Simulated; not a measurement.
## I(V) of Rh(100) / 2 layers LiF / Rh(100)

How does Rh(100) / 2 layers LiF / Rh(100) conduct as the bias rises, and where does the voltage fall?

Method: plane-wave DFT, PBE+D3(BJ), PAW files; relaxation of a short slab with its lowest layers held; PAW set soft_1, in the first sound run; inputs show where later runs differ.

## Step 1: The structure

The cell holds 12 atoms: 8 Rh, 2 F and 2 Li. Its edges and angles: a = 2.689 Å, b = 2.689 Å, c = 34.340 Å, α = 90.0°, β = 90.0°, γ = 90.0°. It derives from LiF and Rh. Vacuum lies along c.

## Step 2: Relaxation of a short slab

The distances at the junction aren't known in advance. A short slab of four layers a side finds them cheaply; its lowest layers are held. D3(BJ) dispersion is added in case the barrier binds weakly; it also acts between the metal's atoms, where it tends to overbind.

input.yaml reads:

```yaml
crystal:
  lattice:
    - [2.6891977995, 0.0, 0.0]
    - [0.0, 2.6891977995, 0.0]
    - [0.0, 0.0, 34.3402820936]
  atoms:
    - { symbol: Rh, position: [0.5, 0.5, 0.1747219194] }
    - { symbol: Rh, position: [0.0, 0.0, 0.2300956637] }
    - { symbol: Rh, position: [0.5, 0.5, 0.285469408] }
    - { symbol: Rh, position: [0.0, 0.0, 0.3408431523] }
    - { symbol: F, position: [0.0, 0.0, 0.42529208] }
    - { symbol: Li, position: [0.5, 0.5, 0.42529208] }
    - { symbol: F, position: [0.5, 0.5, 0.4873469603] }
    - { symbol: Li, position: [0.0, 0.0, 0.4873469603] }
    - { symbol: Rh, position: [0.5, 0.5, 0.571795888] }
    - { symbol: Rh, position: [0.0, 0.0, 0.6271696323] }
    - { symbol: Rh, position: [0.5, 0.5, 0.6825433766] }
    - { symbol: Rh, position: [0.0, 0.0, 0.7379171209] }
kpoints:
  mp_grid: { grid: [9, 9, 1] }
hamiltonian:
  xc: pbe
  dispersion: d3bj
  pseudopotentials: { kind: paw, paw: { folder: soft_1 } }
scf:
  occupations: { method: fermi_dirac, width: 0.1 }
relax:
  f_tol: 0.03
  max_steps: 80
  constraints: [{ sites: [0, 1] }]
output:
  write_potential: true
  write_density: true
  volumetric_format: npy
```

On the command line:

```sh
> dft run input.yaml --threads 4 --pin off --max-ram 15360MiB --backend cpu --events-out ev --progress --plain --runs-dir out
```

Numbers of over 12 decimals in the logs are rounded to 6 here.

Output:

```text
Warning: crystal.symmetry: narrowed to the stabiliser of the relax constraints — unitary ops 16 → 8; lowered at sites 0, 1, 10, 11 (the operations that carried what is held of a site onto what its image site leaves free; the constrained walk keeps no symmetry that its constraints do not admit)
Engine: dft, x86_64-unknown-linux-gnu
Pseudopotentials: kind: paw
Pseudopotential: Rh, paw, valence charge 17, recommended cutoff 420 eV (normal), soft_1/Rh.paw
Pseudopotential: F, paw, valence charge 7, recommended cutoff 420 eV (normal), soft_1/F.paw
Pseudopotential: Li, paw, valence charge 3, recommended cutoff 420 eV (normal), soft_1/Li.paw
Functional definition: PBE
  parameter kappa = 0.804
  parameter beta = 0.066725
  exchange = pbe_x(kappa = kappa, mu = beta*pi^2/3)
  correlation = pbe_c(beta = beta)
Crystal: 12 atoms, lattice volume = 248.342 Å³
Basis set: ecut = 420 eV, 4903 PW (Γ), exchange–correlation on 36×36×480 points (8 copies of the dense FFT grid, shifted against one another)
Bands: 94, of which v1, the nominal top of the filled ones, is band 78 counted from 1 (77 counted from 0)
Symmetry: 8 space group operations
k-points: 15 of 81
Non-local potential: Rh, projectors of the file, l = 0: 3, l = 1: 2, l = 2: 2, l = 3: 1
Non-local potential: F, projectors of the file, l = 0: 2, l = 1: 2, l = 2: 1
Non-local potential: Li, projectors of the file, l = 0: 3, l = 1: 2, l = 2: 1
PAW form: soft (Blöchl's): semilocal exchange-correlation on the pseudo side does not see the compensation charge
PAW one-centre angular grid: Rh, 590 points (default); XC on 64 Gauss nodes
PAW one-centre angular grid: F, 110 points (default); XC on 64 Gauss nodes
PAW one-centre angular grid: Li, 110 points (default); XC on 96 Gauss nodes
Initial density: superposition of atomic densities (neutral atoms: chi_scale 0, normalization atom)
Initial wavefunctions: pseudopotential atomic-orbital guess
Functional: x = pbe(κ = 0.804, μ = 0.219515), c = pbe(β = 0.066725)
SCF iter   1: F=—  HF=-53262.084384 eV  |F-HF|=—  |Δ(HF+E_count)|=         —  Δρ=8.55e-2  dr2=4.73e1  ethr=3.10e-3  ⟨swp⟩=6.7  Hψ=5480  notcnv=0  defer=11
preconditioner: auto → LDOS  [metal: Δε(μ)=0.014 eV  Ē_g=6.806 eV  σ=0.100 eV  W_gap=0.04  n_scr=70 (ndim 8)  ℏωp=21.6 eV  f_vac=0.345  D(μ)=14.94/eV (n_scr^D=136)  β→1.0]
SCF iter   2: F=—  HF=-53262.220342 eV  |F-HF|=—  |Δ(HF+E_count)|=   1.36e-1  Δρ=1.03e-1  dr2=2.15e1  ethr=3.10e-3  ⟨swp⟩=3.5  Hψ=3832  notcnv=0  defer=28
SCF iter   3: F=—  HF=-53256.121151 eV  |F-HF|=—  |Δ(HF+E_count)|=    6.10e0  Δρ=1.09e-2  dr2=5.61e-1  ethr=3.10e-3  ⟨swp⟩=2.3  Hψ=3018  notcnv=0  defer=38
SCF iter   4: F=—  HF=-53256.046334 eV  |F-HF|=—  |Δ(HF+E_count)|=   7.48e-2  Δρ=5.23e-3  dr2=8.86e-2  ethr=3.60e-4  ⟨swp⟩=2.3  Hψ=2447  notcnv=0  defer=37
SCF iter   5: F=—  HF=-53256.040009 eV  |F-HF|=—  |Δ(HF+E_count)|=   6.32e-3  Δρ=1.53e-3  dr2=2.05e-2  ethr=5.68e-5  ⟨swp⟩=2.0  Hψ=2288  notcnv=0  defer=38
SCF iter   6: F=—  HF=-53256.041268 eV  |F-HF|=—  |Δ(HF+E_count)|=   1.26e-3  Δρ=6.03e-4  dr2=2.06e-3  ethr=1.31e-5  ⟨swp⟩=1.9  Hψ=1721  notcnv=0  defer=38
SCF iter   7: F=—  HF=-53256.040997 eV  |F-HF|=—  |Δ(HF+E_count)|=   2.70e-4  Δρ=2.21e-4  dr2=2.49e-4  ethr=1.32e-6  ⟨swp⟩=2.0  Hψ=2080  notcnv=0  defer=38
SCF iter   8: F=—  HF=-53256.040991 eV  |F-HF|=—  |Δ(HF+E_count)|=   6.44e-6  Δρ=7.37e-5  dr2=3.10e-5  ethr=1.60e-7  ⟨swp⟩=2.1  Hψ=2062  notcnv=0  defer=38
SCF iter   9: F=-53256.040987 eV  HF=-53256.040993 eV  |F-HF|=5.48e-6  |Δ(HF+E_count)|=   2.04e-6  Δρ=3.48e-5  dr2=6.83e-6  ethr=1.44e-8  ⟨swp⟩=11.9  Hψ=12354  notcnv=0
SCF 1 converged in 9 iterations: F = -53256.040987 eV  dr2 = 6.83e-6
  Residual-converged pass: ⟨swp⟩=1.0  Hψ=1470  notcnv=0  max |occ|·‖R‖ = 7.1e-9 eV (tolerance 1.0e-8 eV)  dr2=6.83e-6  dr2_onsite=1.84e-7  max |Δocc| = 2.6e-11
  greatest PAW one-centre occupation: 1.000 electrons in one spin orbital (limit 2), on the Rh atom at site 9 (counted from 0), in its partial waves of l = 0
relax step   1: F+E_penalty+E_count = -53256.04098749 eV  Δ(F+E_penalty+E_count) = +0.000e0 eV  max|allowed force component| = 4.153e-1 eV/Å  Δτ_max = 0.0000 Å  (9 SCF iters, dr2 threshold 2.25e-5 eV, accepted)
Initial density: handed on by an earlier stage of this run
Initial wavefunctions: those handed on with the density
SCF iter   1: F=—  HF=-53256.177305 eV  |F-HF|=—  |Δ(HF+E_count)|=         —  Δρ=1.86e-2  dr2=9.74e0  ethr=3.10e-3  ⟨swp⟩=5.9  Hψ=3839  notcnv=0  defer=16
preconditioner: auto → LDOS  [metal: Δε(μ)=0.027 eV  Ē_g=7.220 eV  σ=0.100 eV  W_gap=0.07  n_scr=70 (ndim 8)  ℏωp=22.1 eV  f_vac=0.355  D(μ)=16.96/eV (n_scr^D=206)  β→1.0]
SCF iter   2: F=—  HF=-53256.110764 eV  |F-HF|=—  |Δ(HF+E_count)|=   6.65e-2  Δρ=5.82e-3  dr2=3.72e-1  ethr=3.10e-3  ⟨swp⟩=2.0  Hψ=1722  notcnv=0  defer=29
SCF iter   3: F=—  HF=-53256.097396 eV  |F-HF|=—  |Δ(HF+E_count)|=   1.34e-2  Δρ=5.48e-3  dr2=7.37e-2  ethr=2.38e-4  ⟨swp⟩=2.2  Hψ=2555  notcnv=0  defer=33
SCF iter   4: F=—  HF=-53256.083282 eV  |F-HF|=—  |Δ(HF+E_count)|=   1.41e-2  Δρ=1.07e-3  dr2=9.76e-3  ethr=4.72e-5  ⟨swp⟩=2.5  Hψ=2657  notcnv=0  defer=33
SCF iter   5: F=—  HF=-53256.082662 eV  |F-HF|=—  |Δ(HF+E_count)|=   6.19e-4  Δρ=5.49e-4  dr2=2.08e-3  ethr=6.26e-6  ⟨swp⟩=2.9  Hψ=2222  notcnv=0  defer=30
SCF iter   6: F=—  HF=-53256.082515 eV  |F-HF|=—  |Δ(HF+E_count)|=   1.48e-4  Δρ=3.00e-4  dr2=4.88e-4  ethr=1.33e-6  ⟨swp⟩=2.0  Hψ=1930  notcnv=0  defer=30
SCF iter   7: F=—  HF=-53256.082487 eV  |F-HF|=—  |Δ(HF+E_count)|=   2.73e-5  Δρ=8.22e-5  dr2=3.26e-5  ethr=3.13e-7  ⟨swp⟩=1.9  Hψ=1732  notcnv=0  defer=30
SCF iter   8: F=-53256.082486 eV  HF=-53256.082489 eV  |F-HF|=2.59e-6  |Δ(HF+E_count)|=   1.48e-6  Δρ=2.21e-5  dr2=3.67e-6  ethr=6.91e-9  ⟨swp⟩=12.3  Hψ=12395  notcnv=0
SCF 2 converged in 8 iterations: F = -53256.082486 eV  dr2 = 3.67e-6
  greatest PAW one-centre occupation: 1.000 electrons in one spin orbital (limit 2), on the Rh atom at site 10 (counted from 0), in its partial waves of l = 0
relax step   2: F+E_penalty+E_count = -53256.08248615 eV  Δ(F+E_penalty+E_count) = -4.150e-2 eV  max|allowed force component| = 1.624e-1 eV/Å  Δτ_max = 0.1916 Å  (8 SCF iters, dr2 threshold 1.08e-5 eV, accepted)
SCF iter   1: F=—  HF=-53256.253312 eV  |F-HF|=—  |Δ(HF+E_count)|=         —  Δρ=2.14e-2  dr2=1.25e1  ethr=3.10e-3  ⟨swp⟩=5.4  Hψ=3763  notcnv=0  defer=18
preconditioner: auto → LDOS  [metal: Δε(μ)=0.015 eV  Ē_g=7.237 eV  σ=0.100 eV  W_gap=0.04  n_scr=70 (ndim 8)  ℏωp=22.1 eV  f_vac=0.357  D(μ)=16.81/eV (n_scr^D=206)  β→1.0]
SCF iter   2: F=—  HF=-53256.151132 eV  |F-HF|=—  |Δ(HF+E_count)|=   1.02e-1  Δρ=7.45e-3  dr2=5.54e-1  ethr=3.10e-3  ⟨swp⟩=2.0  Hψ=1724  notcnv=0  defer=29
SCF iter   3: F=—  HF=-53256.123642 eV  |F-HF|=—  |Δ(HF+E_count)|=   2.75e-2  Δρ=5.99e-3  dr2=1.07e-1  ethr=3.55e-4  ⟨swp⟩=2.1  Hψ=2386  notcnv=0  defer=33
SCF iter   4: F=—  HF=-53256.107789 eV  |F-HF|=—  |Δ(HF+E_count)|=   1.59e-2  Δρ=1.40e-3  dr2=1.32e-2  ethr=6.85e-5  ⟨swp⟩=2.1  Hψ=2294  notcnv=0  defer=33
SCF iter   5: F=—  HF=-53256.106928 eV  |F-HF|=—  |Δ(HF+E_count)|=   8.61e-4  Δρ=6.83e-4  dr2=3.75e-3  ethr=8.45e-6  ⟨swp⟩=2.9  Hψ=2211  notcnv=0  defer=33
SCF iter   6: F=—  HF=-53256.106650 eV  |F-HF|=—  |Δ(HF+E_count)|=   2.77e-4  Δρ=3.80e-4  dr2=7.93e-4  ethr=2.40e-6  ⟨swp⟩=2.0  Hψ=1876  notcnv=0  defer=33
SCF iter   7: F=—  HF=-53256.106272 eV  |F-HF|=—  |Δ(HF+E_count)|=   3.78e-4  Δρ=9.42e-5  dr2=5.94e-5  ethr=5.09e-7  ⟨swp⟩=2.0  Hψ=1787  notcnv=0  defer=34
SCF iter   8: F=—  HF=-53256.106278 eV  |F-HF|=—  |Δ(HF+E_count)|=   5.94e-6  Δρ=2.65e-5  dr2=3.23e-6  ethr=3.81e-8  ⟨swp⟩=1.9  Hψ=1786  notcnv=0  defer=34
SCF iter   9: F=-53256.106279 eV  HF=-53256.106279 eV  |F-HF|=1.32e-7  |Δ(HF+E_count)|=   1.06e-6  Δρ=6.81e-6  dr2=2.46e-7  ethr=1.06e-9  ⟨swp⟩=11.4  Hψ=11473  notcnv=0
SCF 3 converged in 9 iterations: F = -53256.106279 eV  dr2 = 2.46e-7
relax step   3: F+E_penalty+E_count = -53256.10627926 eV  Δ(F+E_penalty+E_count) = -2.379e-2 eV  max|allowed force component| = 1.044e-1 eV/Å  Δτ_max = 0.1944 Å  (9 SCF iters, dr2 threshold 1.65e-6 eV, accepted)
[...]
relax step   4: F+E_penalty+E_count = -53256.12524919 eV  Δ(F+E_penalty+E_count) = -1.897e-2 eV  max|allowed force component| = 6.143e-2 eV/Å  Δτ_max = 0.1934 Å  (9 SCF iters, dr2 threshold 1.67e-6 eV, accepted)
[...]
relax step   5: F+E_penalty+E_count = -53256.13411530 eV  Δ(F+E_penalty+E_count) = -8.866e-3 eV  max|allowed force component| = 3.347e-2 eV/Å  Δτ_max = 0.1951 Å  (9 SCF iters, dr2 threshold 1.31e-6 eV, accepted)
[...]
relax step   6: F+E_penalty+E_count = -53256.13447437 eV  Δ(F+E_penalty+E_count) = -3.591e-4 eV  max|allowed force component| = 3.144e-2 eV/Å  Δτ_max = 0.0363 Å  (9 SCF iters, accepted)
SCF iter   1: F=—  HF=-53256.135198 eV  |F-HF|=—  |Δ(HF+E_count)|=         —  Δρ=3.46e-4  dr2=2.69e-3  ethr=5.33e-5  ⟨swp⟩=2.0  Hψ=1822  notcnv=0  defer=40
preconditioner: auto → LDOS  [metal: Δε(μ)=0.028 eV  Ē_g=7.363 eV  σ=0.100 eV  W_gap=0.07  n_scr=70 (ndim 8)  ℏωp=22.1 eV  f_vac=0.368  D(μ)=16.92/eV (n_scr^D=206)  β→1.0]
SCF iter   2: F=—  HF=-53256.135100 eV  |F-HF|=—  |Δ(HF+E_count)|=   9.82e-5  Δρ=2.30e-4  dr2=1.80e-4  ethr=1.73e-6  ⟨swp⟩=2.0  Hψ=1834  notcnv=0  defer=40
SCF iter   3: F=—  HF=-53256.135060 eV  |F-HF|=—  |Δ(HF+E_count)|=   4.05e-5  Δρ=7.26e-5  dr2=2.85e-5  ethr=1.16e-7  ⟨swp⟩=3.0  Hψ=2306  notcnv=0  defer=40
SCF iter   4: F=—  HF=-53256.134790 eV  |F-HF|=—  |Δ(HF+E_count)|=   2.70e-4  Δρ=2.38e-5  dr2=4.50e-6  ethr=1.83e-8  ⟨swp⟩=2.5  Hψ=2198  notcnv=0  defer=40
SCF iter   5: F=—  HF=-53256.134790 eV  |F-HF|=—  |Δ(HF+E_count)|=   1.05e-7  Δρ=1.18e-5  dr2=1.27e-6  ethr=2.88e-9  ⟨swp⟩=2.5  Hψ=1977  notcnv=0  defer=40
SCF iter   6: F=—  HF=-53256.134790 eV  |F-HF|=—  |Δ(HF+E_count)|=   8.59e-9  Δρ=4.82e-6  dr2=1.52e-7  ethr=8.14e-10  ⟨swp⟩=2.0  Hψ=1892  notcnv=0  defer=40
SCF iter   7: F=-53256.134790 eV  HF=-53256.134790 eV  |F-HF|=8.99e-9  |Δ(HF+E_count)|=   4.96e-8  Δρ=1.86e-6  dr2=1.96e-8  ethr=6.41e-11  ⟨swp⟩=10.0  Hψ=9838  notcnv=0
SCF 7 converged in 7 iterations: F = -53256.134790 eV  dr2 = 1.96e-8
relax step   7: F+E_penalty+E_count = -53256.13478986 eV  Δ(F+E_penalty+E_count) = -3.155e-4 eV  max|allowed force component| = 2.066e-2 eV/Å  Δτ_max = 0.0083 Å  (7 SCF iters, accepted)
NSCF: frozen V_eff on 15 k-points
the band table was solved once a step of the walk had ended and its energy, with any forces and stress, was formed, with the checks that follow a solve (6823 applications of the Hamiltonian). They found nothing against the state; the energy, forces and stress were not computed again (output.eigenvalues in the input reference)
WARN: The output density's exchange-correlation potential varies sharply where the density is thin. Do not read a vacuum level from v_tot or v_xc, or from such a field of the output density. On a cell that repeats whose density bears no net charge and no dipole along the vacuum's axis use v_es (v_loc + v_h of the components); under efield.dipole_correction with no amplitude use v_es + v_field, which holds any externa [...]
SCF converged after 7 iterations
Free energy (F): -53256.134790 eV
Harris-Foulkes:  -53256.134790 eV  (|F-HF|=8.99e-9)
Internal energy: -53255.604301 eV  (E = F + TS)
E sigma→0 (E₀):  -53255.869546 eV
Entropy (-TS):   -0.530488 eV (-44.207 meV/atom)
Fermi energy:    8.450687 eV
--- Per-component energies (eV) ---
  E_band       = -2704.403681
  E_kinetic    = 4726.548254
  E_local      = -247727.530260  (includes V_loc(G=0)·N_el)
  E_nonlocal   = 2529.091720
  E_hartree    = 121252.574996
  E_xc         = -1782.987977
  E_vxc        = -2241.732390  (∫ρ·V_xc dr)
  E_paw        = -29287.615112  (= ΣΔE_a)
  E_vpaw       = -2495.957886  (= ΣTr[D̂ρ^β])
  E_aug_tail   = 0.002607  (compensation charges beyond the density's cutoff)
  E_ewald      = 97039.140144
  E_disp       = -4.828674  (pairwise vdW)
  E_smearing   = -0.530488  (= −TS)
  E_closure    = -0.000000  (closes the sum)
  Σ components = -53256.134790   (vs F -53256.134790, Δ=0.00e0)
--- Forces (eV/Å), atoms counted from 1 ---
  atom   1  Rh     0.00000000    -0.00000000     0.40317911
  atom   2  Rh    -0.00000000    -0.00000000    -0.41044721
  atom   3  Rh     0.00000000    -0.00000000     0.00668459
  atom   4  Rh     0.00000000    -0.00000000     0.00539463
  atom   5  F      0.00000000     0.00000000     0.00486966
  atom   6  Li     0.00000000     0.00000000     0.01134507
  atom   7  F     -0.00000000     0.00000000    -0.00680575
  atom   8  Li    -0.00000000     0.00000000    -0.02065570
  atom   9  Rh     0.00000000    -0.00000000     0.00290256
  atom  10  Rh     0.00000000     0.00000000     0.00173680
  atom  11  Rh     0.00000000    -0.00000000     0.00122412
  atom  12  Rh     0.00000000     0.00000000     0.00062028
  max |Σ_I F_I| component: 4.81e-5 eV/Å
--- Band table (eV; the first three rows and the last of 15) ---
  k-point 0: bands = [... 74 lower, 8.1467, 8.2291, 8.2607, 8.2607, 8.2723, 8.2723, 8.8760, 8.8912, ... 12 higher]
  k-point 1: bands = [... 74 lower, 7.7090, 7.7117, 7.8985, 7.9528, 8.5655, 8.5855, 8.5920, 8.6142, ... 12 higher]
  k-point 2: bands = [... 74 lower, 7.6587, 7.6652, 7.8209, 7.8595, 8.2483, 8.2612, 8.4088, 8.4142, ... 12 higher]
  k-point 14: bands = [... 74 lower, 9.0238, 9.0334, 9.2084, 9.2365, 9.5950, 9.6202, 9.7180, 9.7510, ... 12 higher]
--- Relaxed structure (7 steps of the walk, 7 accepted, 0 SCFs on fresh bases) ---
  F+E_penalty+E_count = -53256.13478986 eV   max|allowed force component| = 2.066e-2 eV/Å
  atoms:
    - { symbol: Rh, position: [0.5, 0.5, 0.174722] }
    - { symbol: Rh, position: [0.0, 0.0, 0.230096] }
    - { symbol: Rh, position: [0.5, 0.5, 0.285396] }
    - { symbol: Rh, position: [-3.846779842167682e-18, 0.0, 0.339293] }
    - { symbol: F, position: [-2.3258909938776875e-17, 0.0, 0.415917] }
    - { symbol: Li, position: [0.5, 0.5, 0.414448] }
    - { symbol: F, position: [0.5, 0.5, 0.476553] }
    - { symbol: Li, position: [-2.4386209455455707e-17, 0.0, 0.477518] }
    - { symbol: Rh, position: [0.5, 0.5, 0.552315] }
    - { symbol: Rh, position: [-5.213248787404794e-17, 0, 0.606157] }
    - { symbol: Rh, position: [0.5, 0.5, 0.661836] }
    - { symbol: Rh, position: [-5.556235550998877e-17, 0, 0.715522] }
```

Wall time 35 s (4 threads of Intel Xeon Platinum 8559C (Emerald Rapids), shared host); peak memory 0.96 GiB.

This run has no spin polarisation, although Rh can carry a moment.

Step by step:

```csv
step,energy less that of the first step (eV),largest force component (eV/Å)
1,0.0000,0.4153
2,-0.0415,0.1624
3,-0.0653,0.1044
4,-0.0843,0.0614
5,-0.0931,0.0335
6,-0.0935,0.0314
7,-0.0938,0.0207
```

The atoms that moved most (Å):

```csv
atom,dx,dy,dz,length
Rh12,0.000,0.000,-0.769,0.769
Rh10,0.000,0.000,-0.722,0.722
Rh11,0.000,0.000,-0.711,0.711
Rh9,0.000,0.000,-0.669,0.669
Li6,0.000,0.000,-0.372,0.372
F7,0.000,0.000,-0.371,0.371
Li8,0.000,0.000,-0.338,0.338
F5,0.000,0.000,-0.322,0.322
```

This step gave:

| Item | Value |
| --- | --- |
| free energy | -53256.1348 eV |
| energy at zero smearing | -53255.8695 eV |
| Fermi energy | 8.451 eV |

The largest force component on a free atom ends at 0.021 eV/Å, under the tolerance of 0.03, after 7 steps.

(Continued in part 2 of 2.)

[Logs are printed without paths, hosts, clocks, repeated set-up lines and the standing remarks that a program may print on its own settings, such as how far it seeks lower states.]

[Hosts, paths, dates, database ids (printed as entryN), source tags and the programs' standing remarks are cut or masked in the printed files.]
